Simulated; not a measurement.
# The 1T-SnF2 monolayer between two gates

Aim: charge, voltage and capacitance of the 1T-SnF2 monolayer in a field-effect set-up.

Calculated with an electronic-structure code; plane-wave DFT, LDA, built-in PAW.

### 1. Set-up

The cell holds 3 atoms: 2 F and 1 Sn. Cell: a = 2.659 Å, b = 2.659 Å, c = 35.575 Å, α = 90.0°, β = 90.0°, γ = 120.0°. Vacuum lies along c.

### 2. Relaxing the slab

The starting cell is a guess, so the in-plane lattice and the atoms are relaxed first, with the slab cut off from its images along the normal.

File input.yaml:

```yaml
crystal:
  lattice:
    - [2.658653, 0.0, 0.0]
    - [-1.3293265, 2.3024610378, 0.0]
    - [0.0, 0.0, 35.5749637281]
  atoms:
    - { symbol: F, position: [0.6666666667, 0.3333333333, 0.4680257759] }
    - { symbol: Sn, position: [0.0, 0.0, 0.5] }
    - { symbol: F, position: [0.3333333333, 0.6666666667, 0.5319742241] }
  periodic: [true, true, false]
kpoints:
  mp_grid: { grid: [12, 12, 1] }
hamiltonian:
  xc: lda
scf:
  occupations: { method: fermi_dirac, width: 0.05 }
  convergence: { dr2_threshold: 1.0e-09 }
relax:
  f_tol: 0.004
  max_steps: 90
  cell: {}
output:
  write_potential: true
  write_density: true
  volumetric_format: npy
```

Run with:

```console
$ dft run input.yaml --threads 4 --pin off --max-ram 6144MiB --backend cpu --events-out ev --progress --plain --runs-dir out
```

Numbers of over 12 decimals in the logs are rounded to 6 here.

The log of the run:

```text
Warning: relax.cell: scf.convergence.dr2_threshold = 1e-9 eV is looser than the 1.99104382752e-10 eV advised for a relaxation that steers and ends on the stress (1e-10 eV for each atom of the cell: 3, times the square of relax.cell.stress_2d_tol = 0.05 N/m over 12.3 Å (the atoms' height at the walk's start and 5 Å past either face), 4.073e-2 GPa, over a crystal's default 0.05). What an SCF threshold leaves in a stress goes as its square root, and in the free energy as the threshold itself, and one threshold admits the most on a small cell: [figures from the program's tests cut] Set scf.convergence.dr2_threshold to 1.99104382752e-10 eV or tighter. [rest of the remark cut]
Engine: dft, x86_64-unknown-linux-gnu
Pseudopotentials: kind: paw
Pseudopotential: F, paw, valence charge 7, recommended cutoff 420 eV (normal), F.paw
Pseudopotential: Sn, paw, valence charge 14, recommended cutoff 420 eV (normal), Sn.paw
Functional definition: SPW92
  exchange = slater_x
  correlation = pw_c
Crystal: 3 atoms, lattice volume = 217.770 Å³
Basis set: ecut = 420 eV, 4349 PW (Γ)
Bands: 18, of which v1, the nominal top of the filled ones, is band 14 counted from 1 (13 counted from 0)
Symmetry: 12 space group operations
Space group: P-3m1 (ITA 164), of the structure as read, at distance tolerance 6.0e-5 Å
k-points: 19 of 144
Non-local potential: F, projectors of the file, l = 0: 2, l = 1: 2, l = 2: 1
Non-local potential: Sn, projectors of the file, l = 0: 2, l = 1: 2, l = 2: 2, l = 3: 2
PAW form: soft (Blöchl's): semilocal exchange-correlation on the pseudo side does not see the compensation charge
PAW frozen core: F, regenerated for the run's functional, and the local potential with it (the file was generated under x = pbe(κ = 0.804, μ = 0.219515), c = pbe(β = 0.066725))
PAW frozen core: Sn, regenerated for the run's functional, and the local potential with it (the file was generated under x = pbe(κ = 0.804, μ = 0.219515), c = pbe(β = 0.066725))
PAW one-centre angular grid: F, 110 points (default); XC on 64 Gauss nodes
PAW one-centre angular grid: Sn, 590 points (default); XC on 64 Gauss nodes
Initial density: superposition of atomic densities (neutral atoms: chi_scale 0, normalization atom), corrected by the library's trained network
Initial wavefunctions: pseudopotential atomic-orbital guess
Functional: x = slater, c = lda
SCF iter   1: F=—  HF=-7457.355908 eV  |F-HF|=—  |Δ(HF+E_count)|=         —  Δρ=6.46e-3  dr2=1.92e-1  ethr=1.77e-3  ⟨swp⟩=15.7  Hψ=8617  notcnv=0  defer=4
automatic band count: the SCF goes on with 22 bands, as 18 were too few: the levels above may hold too much charge
preconditioner: auto → LDOS  [metal: Δε(μ)=0.057 eV  Ē_g=22.686 eV  σ=0.050 eV  W_gap=0.27  n_scr=20 (ndim 8)  ℏωp=13.3 eV  f_vac=0.853  D(μ)=1.06/eV (n_scr^D=10)  β→1.0]
SCF iter   2: F=—  HF=-7457.338136 eV  |F-HF|=—  |Δ(HF+E_count)|=   1.78e-2  Δρ=3.75e-3  dr2=3.62e-2  ethr=6.85e-4  ⟨swp⟩=5.6  Hψ=1339  notcnv=0  defer=31
SCF iter   3: F=—  HF=-7457.326275 eV  |F-HF|=—  |Δ(HF+E_count)|=   1.19e-2  Δρ=1.28e-3  dr2=3.11e-3  ethr=1.29e-4  ⟨swp⟩=6.2  Hψ=1756  notcnv=0  defer=38
SCF iter   4: F=—  HF=-7457.325701 eV  |F-HF|=—  |Δ(HF+E_count)|=   5.74e-4  Δρ=3.38e-4  dr2=9.89e-4  ethr=1.11e-5  ⟨swp⟩=4.2  Hψ=1090  notcnv=0  defer=38
SCF iter   5: F=—  HF=-7457.325379 eV  |F-HF|=—  |Δ(HF+E_count)|=   3.22e-4  Δρ=1.18e-4  dr2=9.77e-5  ethr=3.53e-6  ⟨swp⟩=3.4  Hψ=878  notcnv=0  defer=38
SCF iter   6: F=—  HF=-7457.325407 eV  |F-HF|=—  |Δ(HF+E_count)|=   2.81e-5  Δρ=2.21e-5  dr2=2.71e-6  ethr=3.49e-7  ⟨swp⟩=4.1  Hψ=992  notcnv=0  defer=37
SCF iter   7: F=—  HF=-7457.325451 eV  |F-HF|=—  |Δ(HF+E_count)|=   4.38e-5  Δρ=9.53e-6  dr2=1.31e-7  ethr=9.68e-9  ⟨swp⟩=4.2  Hψ=1051  notcnv=0  defer=39
SCF iter   8: F=—  HF=-7457.325451 eV  |F-HF|=—  |Δ(HF+E_count)|=   1.17e-7  Δρ=1.97e-6  dr2=1.27e-8  ethr=4.69e-10  ⟨swp⟩=3.8  Hψ=896  notcnv=0  defer=38
SCF iter   9: F=—  HF=-7457.325451 eV  |F-HF|=—  |Δ(HF+E_count)|=   3.05e-8  Δρ=6.17e-7  dr2=1.09e-9  ethr=4.53e-11  ⟨swp⟩=3.9  Hψ=916  notcnv=0  defer=38
SCF iter  10: F=-7457.325451 eV  HF=-7457.325451 eV  |F-HF|=4.37e-11  |Δ(HF+E_count)|=   2.37e-9  Δρ=8.16e-8  dr2=1.22e-11  ethr=3.57e-12  ⟨swp⟩=14.3  Hψ=3081  notcnv=0
SCF 1 converged in 10 iterations: F = -7457.325451 eV  dr2 = 1.22e-11
  greatest PAW one-centre occupation: 1.001 electrons in one spin orbital (limit 2), on the Sn atom at site 1 (counted from 0), in its partial waves of l = 2
relax step   1: F+E_penalty+E_count = -7457.32545066 eV  Δ(F+E_penalty+E_count) = +0.000e0 eV  max|allowed force component| = 1.465e1 eV/Å  Δτ_max = 0.0000 Å  P = +88.190 N/m  Ω = 217.770 Å³  fix = [c, alpha, beta]  reactions: c +0.000 N/m  (10 SCF iters, accepted)
Crystal: 3 atoms, lattice volume = 225.636 Å³
Basis set: ecut = 420 eV, 4469 PW (Γ)
Bands: 22, of which v1, the nominal top of the filled ones, is band 14 counted from 1 (13 counted from 0)
Initial density: handed on by an earlier stage of this run
Initial wavefunctions: those handed on with the density
iter 1 solved again at ethr=1.51e-3 eV; its pass at ethr=3.10e-3 eV (dr2=4.24e-1 eV) is discarded
SCF iter   1: F=—  HF=-7462.728607 eV  |F-HF|=—  |Δ(HF+E_count)|=         —  Δρ=1.58e-2  dr2=4.26e-1  ethr=1.51e-3  ⟨swp⟩=2.2  Hψ=3632  notcnv=0
preconditioner: auto → LDOS  [insulator: Δε(μ)=0.164 eV  Ē_g=22.611 eV  σ=0.050 eV  W_gap=0.67  n_scr=20 (ndim 8)  ℏωp=13.1 eV  f_vac=0.840  D(μ)=0.83/eV (n_scr^D=8)  ε∞_Penn≈1.3  β→1.0]
SCF iter   2: F=—  HF=-7462.613249 eV  |F-HF|=—  |Δ(HF+E_count)|=   1.15e-1  Δρ=6.78e-3  dr2=5.76e-2  ethr=1.51e-3  ⟨swp⟩=5.2  Hψ=1244  notcnv=0  defer=2
SCF iter   3: F=—  HF=-7462.589065 eV  |F-HF|=—  |Δ(HF+E_count)|=   2.42e-2  Δρ=1.00e-3  dr2=2.35e-3  ethr=2.06e-4  ⟨swp⟩=4.1  Hψ=1210  notcnv=0  defer=36
SCF iter   4: F=—  HF=-7462.589026 eV  |F-HF|=—  |Δ(HF+E_count)|=   3.95e-5  Δρ=6.91e-4  dr2=6.89e-4  ethr=8.38e-6  ⟨swp⟩=3.3  Hψ=997  notcnv=0  defer=38
SCF iter   5: F=—  HF=-7462.588836 eV  |F-HF|=—  |Δ(HF+E_count)|=   1.89e-4  Δρ=7.12e-5  dr2=6.14e-6  ethr=2.46e-6  ⟨swp⟩=3.6  Hψ=913  notcnv=0  defer=38
SCF iter   6: F=—  HF=-7462.588850 eV  |F-HF|=—  |Δ(HF+E_count)|=   1.41e-5  Δρ=1.46e-5  dr2=2.73e-7  ethr=2.19e-8  ⟨swp⟩=4.2  Hψ=1071  notcnv=0  defer=38
SCF iter   7: F=—  HF=-7462.588879 eV  |F-HF|=—  |Δ(HF+E_count)|=   2.84e-5  Δρ=3.89e-6  dr2=2.15e-8  ethr=9.75e-10  ⟨swp⟩=3.4  Hψ=911  notcnv=0  defer=38
SCF iter   8: F=-7462.588879 eV  HF=-7462.588879 eV  |F-HF|=1.08e-8  |Δ(HF+E_count)|=   8.80e-9  Δρ=4.52e-7  dr2=2.18e-10  ethr=3.57e-12  ⟨swp⟩=12.7  Hψ=4023  notcnv=0
[...]
relax step  17: F+E_penalty+E_count = -7467.33766949 eV  Δ(F+E_penalty+E_count) = -3.885e-2 eV  max|allowed force component| = 2.852e-2 eV/Å  Δτ_max = 0.1088 Å  P = +0.228 N/m  Ω = 429.399 Å³  energy of the carried Pulay correction = -5.423e-2 eV  fix = [c, alpha, beta]  reactions: c +0.000 N/m  (8 SCF iters, accepted)
relax step  18: F+E_penalty+E_count = -7467.33193688 eV  Δ(F+E_penalty+E_count) = +5.733e-3 eV  max|allowed force component| = 8.762e-3 eV/Å  Δτ_max = 0.0255 Å  P = -0.166 N/m  Ω = 434.753 Å³  energy of the carried Pulay correction = -6.122e-2 eV  fix = [c, alpha, beta]  reactions: c -0.000 N/m  (7 SCF iters, accepted)
relax step  19: F+E_penalty+E_count = -7467.33375645 eV  Δ(F+E_penalty+E_count) = -1.820e-3 eV  max|allowed force component| = 1.233e-3 eV/Å  Δτ_max = 0.0023 Å  P = -0.007 N/m  Ω = 433.483 Å³  energy of the carried Pulay correction = -5.957e-2 eV  fix = [c, alpha, beta]  reactions: c -0.000 N/m  (6 SCF iters, accepted)
relax step  20: F+E_penalty+E_count = -7467.41800162 eV  Δ(F+E_penalty+E_count) = -8.425e-2 eV  max|allowed force component| = 4.269e-3 eV/Å  Δτ_max = 0.0000 Å  P = +0.748 N/m  Ω = 433.483 Å³  fix = [c, alpha, beta]  reactions: c +0.000 N/m  stress off target by 7.48e-1 N/m on what of the cell is left free  SCF on the basis re-selected at this cell (its energy is not comparable with the rows above)  (7 SCF iters)
relax step  21: F+E_penalty+E_count = -7467.42107397 eV  Δ(F+E_penalty+E_count) = -3.072e-3 eV  max|allowed force component| = 1.799e-3 eV/Å  Δτ_max = 0.0287 Å  P = +0.318 N/m  Ω = 440.844 Å³  energy of the carried Pulay correction = -3.986e-3 eV  fix = [c, alpha, beta]  reactions: c +0.000 N/m  (7 SCF iters, accepted)
relax step  22: F+E_penalty+E_count = -7467.41903505 eV  Δ(F+E_penalty+E_count) = +2.039e-3 eV  max|allowed force component| = 8.914e-3 eV/Å  Δτ_max = 0.0200 Å  P = -0.063 N/m  Ω = 446.681 Å³  energy of the carried Pulay correction = -7.542e-3 eV  fix = [c, alpha, beta]  reactions: c -0.000 N/m  (7 SCF iters, accepted)
relax step  23: F+E_penalty+E_count = -7467.41928682 eV  Δ(F+E_penalty+E_count) = -2.518e-4 eV  max|allowed force component| = 7.360e-3 eV/Å  Δτ_max = 0.0032 Å  P = +0.029 N/m  Ω = 446.312 Å³  energy of the carried Pulay correction = -7.307e-3 eV  fix = [c, alpha, beta]  reactions: c +0.000 N/m  (6 SCF iters, accepted)
relax step  24: F+E_penalty+E_count = -7467.41931607 eV  Δ(F+E_penalty+E_count) = -2.925e-5 eV  max|allowed force component| = 1.432e-4 eV/Å  Δτ_max = 0.0021 Å  P = -0.001 N/m  Ω = 446.290 Å³  energy of the carried Pulay correction = -7.293e-3 eV  fix = [c, alpha, beta]  reactions: c -0.000 N/m  (5 SCF iters, accepted)
iter 1 solved again at ethr=4.53e-7 eV; its pass at ethr=3.10e-3 eV (dr2=1.27e-4 eV) is discarded
SCF iter   1: F=—  HF=-7467.426770 eV  |F-HF|=—  |Δ(HF+E_count)|=         —  Δρ=1.33e-4  dr2=1.18e-5  ethr=4.53e-7  ⟨swp⟩=4.4  Hψ=4424  notcnv=0
preconditioner: auto → Resta (q_TF=auto, 1.720 Å⁻¹)  ε∞=1.2  [insulator: Δε(μ)=2.121 eV  Ē_g=19.215 eV  σ=0.050 eV  W_gap=1.00  n_scr=18 (ndim 8)  ℏωp=9.3 eV  f_vac=0.862  D(μ)=0.00/eV (n_scr^D=0)  ε∞_Penn≈1.2  vacuum switching on, ρ_ref=2.7e-2 e/Å³]
SCF iter   2: F=—  HF=-7467.426927 eV  |F-HF|=—  |Δ(HF+E_count)|=   1.57e-4  Δρ=5.89e-5  dr2=5.74e-6  ethr=4.22e-8  ⟨swp⟩=2.9  Hψ=725  notcnv=0
SCF iter   3: F=—  HF=-7467.426990 eV  |F-HF|=—  |Δ(HF+E_count)|=   6.27e-5  Δρ=3.60e-5  dr2=1.23e-6  ethr=2.05e-8  ⟨swp⟩=3.0  Hψ=654  notcnv=0
SCF iter   4: F=—  HF=-7467.427059 eV  |F-HF|=—  |Δ(HF+E_count)|=   6.88e-5  Δρ=2.19e-6  dr2=5.95e-9  ethr=4.38e-9  ⟨swp⟩=2.8  Hψ=688  notcnv=0
SCF iter   5: F=-7467.427060 eV  HF=-7467.427060 eV  |F-HF|=2.77e-8  |Δ(HF+E_count)|=   8.99e-7  Δρ=3.30e-7  dr2=2.46e-10  ethr=3.57e-12  ⟨swp⟩=21.0  Hψ=3865  notcnv=0
SCF 25 converged in 5 iterations: F = -7467.427060 eV  dr2 = 2.46e-10
relax step  25: F+E_penalty+E_count = -7467.42705985 eV  Δ(F+E_penalty+E_count) = -7.744e-3 eV  max|allowed force component| = 9.187e-4 eV/Å  Δτ_max = 0.0000 Å  P = +0.040 N/m  Ω = 446.290 Å³  fix = [c, alpha, beta]  reactions: c +0.000 N/m  stress off target by 3.99e-2 N/m on what of the cell is left free  SCF on the basis re-selected at this cell (its energy is not comparable with the rows above)  (5 SCF iters)
basis re-selected at this cell: Δ(F+E_penalty+E_count) = -7.744e-3 eV, ΔP = +0.041 N/m vs the last step (what re-selecting the basis moved, of the pressure what is left beyond the Pulay correction that the steps carried, after the strain that the cell walked since its last selection, with what the two solves' SCF thresholds leave and, on support functions, any second-order correction that the steps lacked; it is no m [...]
WARN: The output density's exchange-correlation potential varies sharply where the density is thin. Do not read a vacuum level from v_tot or v_xc, or from such a field of the output density. On a cell that repeats whose density bears no net charge and no dipole along the vacuum's axis use v_es (v_loc + v_h of the components); under efield.dipole_correction with no amplitude use v_es + v_field, which holds any externa [...]
SCF converged after 5 iterations
Free energy (F): -7467.427060 eV
Harris-Foulkes:  -7467.427060 eV  (|F-HF|=2.77e-8)
Internal energy: -7467.427060 eV  (E = F + TS)
E sigma→0 (E₀):  -7467.427060 eV
Fermi energy:    -4.951115 eV
--- Per-component energies (eV) ---
  E_band       = -517.624188
  E_kinetic    = 595.134683
  E_local      = -47179.476554  (includes V_loc(G=0)·N_el)
  E_nonlocal   = 122.456563
  E_hartree    = 23361.906083
  E_xc         = -535.706873
  E_vxc        = -300.852065  (∫ρ·V_xc dr)
  E_paw        = -4363.430488  (= ΣΔE_a)
  E_vpaw       = -478.701847  (= ΣTr[D̂ρ^β])
  E_aug_tail   = 0.004045  (compensation charges beyond the density's cutoff)
  E_ewald      = 20531.034079
  E_core_change = 0.651402  (= ΣΔE_core)
  E_smearing   = -0.000000  (= −TS)
  E_closure    = -0.000000  (closes the sum)
  Σ components = -7467.427060   (vs F -7467.427060, Δ=0.00e0)
--- Forces (eV/Å), atoms counted from 1 ---
  atom   1  F      0.00000000     0.00000000     0.00091874
  atom   2  Sn    -0.00000000    -0.00000000     0.00000000
  atom   3  F      0.00000000    -0.00000000    -0.00091874
  max |Σ_I F_I| component: 4.21e-30 eV/Å
--- 2D stress c σ (N/m, compression-positive) ---
        0.039850       0.000000      -0.000000
        0.000000       0.039850       0.000000
       -0.000000       0.000000       0.000000
  P = ½ c Tr σ = 0.0399 N/m
--- Band table (eV; the first three rows and the last of 19) ---
  k-point 0: bands = [... 10 lower, -10.1254, -10.1254, -9.5745, -8.4259, -3.9198, -0.3648 (-0.3652°), -0.0641 (-0.0791°?), 0.1822, ... 4 higher]
  k-point 1: bands = [... 10 lower, -9.9994, -9.9722, -9.5244, -8.2545, -3.8188, -0.3873 (-0.3874°), 0.0311 (0.0163°?), 0.1427 (0.0919°?), ... 4 higher]
  k-point 2: bands = [... 10 lower, -9.9219, -9.8476, -9.4462, -7.8224, -3.5423, -0.7221 (-0.7221°), 0.2070 (0.2044°), 0.3155 (0.3015°?), ... 4 higher]
  k-point 18: bands = [... 10 lower, -10.3029, -9.3924, -9.3924, -6.0403, -1.7720, -0.7852, -0.7852, 2.8346 (2.8346°), ... 4 higher]
  ° read free of the cell's end (the report's vacuum.weakly_bound_levels)
  °? not known for the slab's own: over its row's bound_up_to_ev there, or no deeper under its free states than its continued_xc_part_ev in size
--- Relaxed structure (21 steps of the walk, 21 accepted, 4 SCFs on fresh bases) ---
  F+E_penalty+E_count = -7467.42705985 eV   max|allowed force component| = 9.187e-4 eV/Å   (the final SCF, on the basis selected at the relaxed cell)
  cell:  # Å, volume = 446.2904 Å³
    - [3.806021, 0.0, 0]
    - [-1.903011, 3.296111, 0]
    - [0, 0, 35.5749637281]
  atoms:
    - { symbol: F, position: [0.666667, 0.333333, 0.474146] }
    - { symbol: Sn, position: [0, 0, 0.5] }
    - { symbol: F, position: [0.333333, 0.666667, 0.525854] }
```

Run time: 35 s. Hardware: 4 threads of AMD EPYC 7B13 (Zen 3), shared host; peak memory 0.74 GiB.

The steps of the relaxation (22 of 25):

```csv
step,energy less that of the first step (eV),largest force component (eV/Å),volume (Å³)
1,0.0000,14.6542,217.77
2,-5.2634,7.4866,225.64
3,-7.4585,2.0069,233.05
4,-8.1774,0.7305,255.68
6,-8.5235,0.1391,295.91
7,-8.5285,0.0462,293.30
8,-8.5285,0.0033,293.62
9*,-9.0155,0.0098,293.62
10,-9.3149,0.0841,319.45
11,-9.5018,0.1742,345.70
12,-9.5616,0.1737,372.99
14,-9.5630,0.0027,376.28
15*,-9.8620,0.0004,376.28
16,-9.9734,0.0099,400.17
17,-10.0122,0.0285,429.40
18,-10.0065,0.0088,434.75
19,-10.0083,0.0012,433.48
20*,-10.0926,0.0043,433.48
22,-10.0936,0.0089,446.68
23,-10.0938,0.0074,446.31
24,-10.0939,0.0001,446.29
25*,-10.1016,0.0009,446.29
```

Relaxation steps marked * repeat the geometry before them on a plane-wave basis chosen anew for their cell, so energy and pressure can jump there. Other such steps can lie between the rows shown.

The run keeps the 12 symmetry operations that it works with, so distortions that break them were not tested.

```csv
cell as run,before,after,change
a (Å),2.659,3.806,+43.2 %
b (Å),2.659,3.806,+43.2 %
```

The atoms that moved most (Å, along periodic axes as changes of fractional coordinates times the final cell, across vacuum about the mean position):

```csv
atom,dx,dy,dz,length
F3,0.000,0.000,-0.218,0.218
F1,0.000,0.000,0.218,0.218
```

Final coordinates:

```xyz
3
Lattice="3.8060 0.0000 0.0000 -1.9030 3.2961 0.0000 0.0000 0.0000 35.5750" Properties=species:S:1:pos:R:3
F     1.9030    1.0987   16.8677
Sn    0.0000    0.0000   17.7875
F     0.0000    2.1974   18.7072
```

This step gave:

* gap on the k-mesh: 2.120 eV

The lattice constant a goes from 2.659 to 3.806 Å.

(Continued in part 2 of 3.)

[Logs are printed without paths, hosts, clocks, repeated set-up lines and the standing remarks that a program may print on its own settings, such as how far it seeks lower states.]

[Hosts, paths, dates, database ids (printed as entryN), source tags and the programs' standing remarks are cut or masked in the printed files.]

[Maps of the electrostatic potential energy from the program leave out the sawtooth potential of an applied field or a dipole correction, so their vacuum need not be flat; planar profiles and work functions include it.]
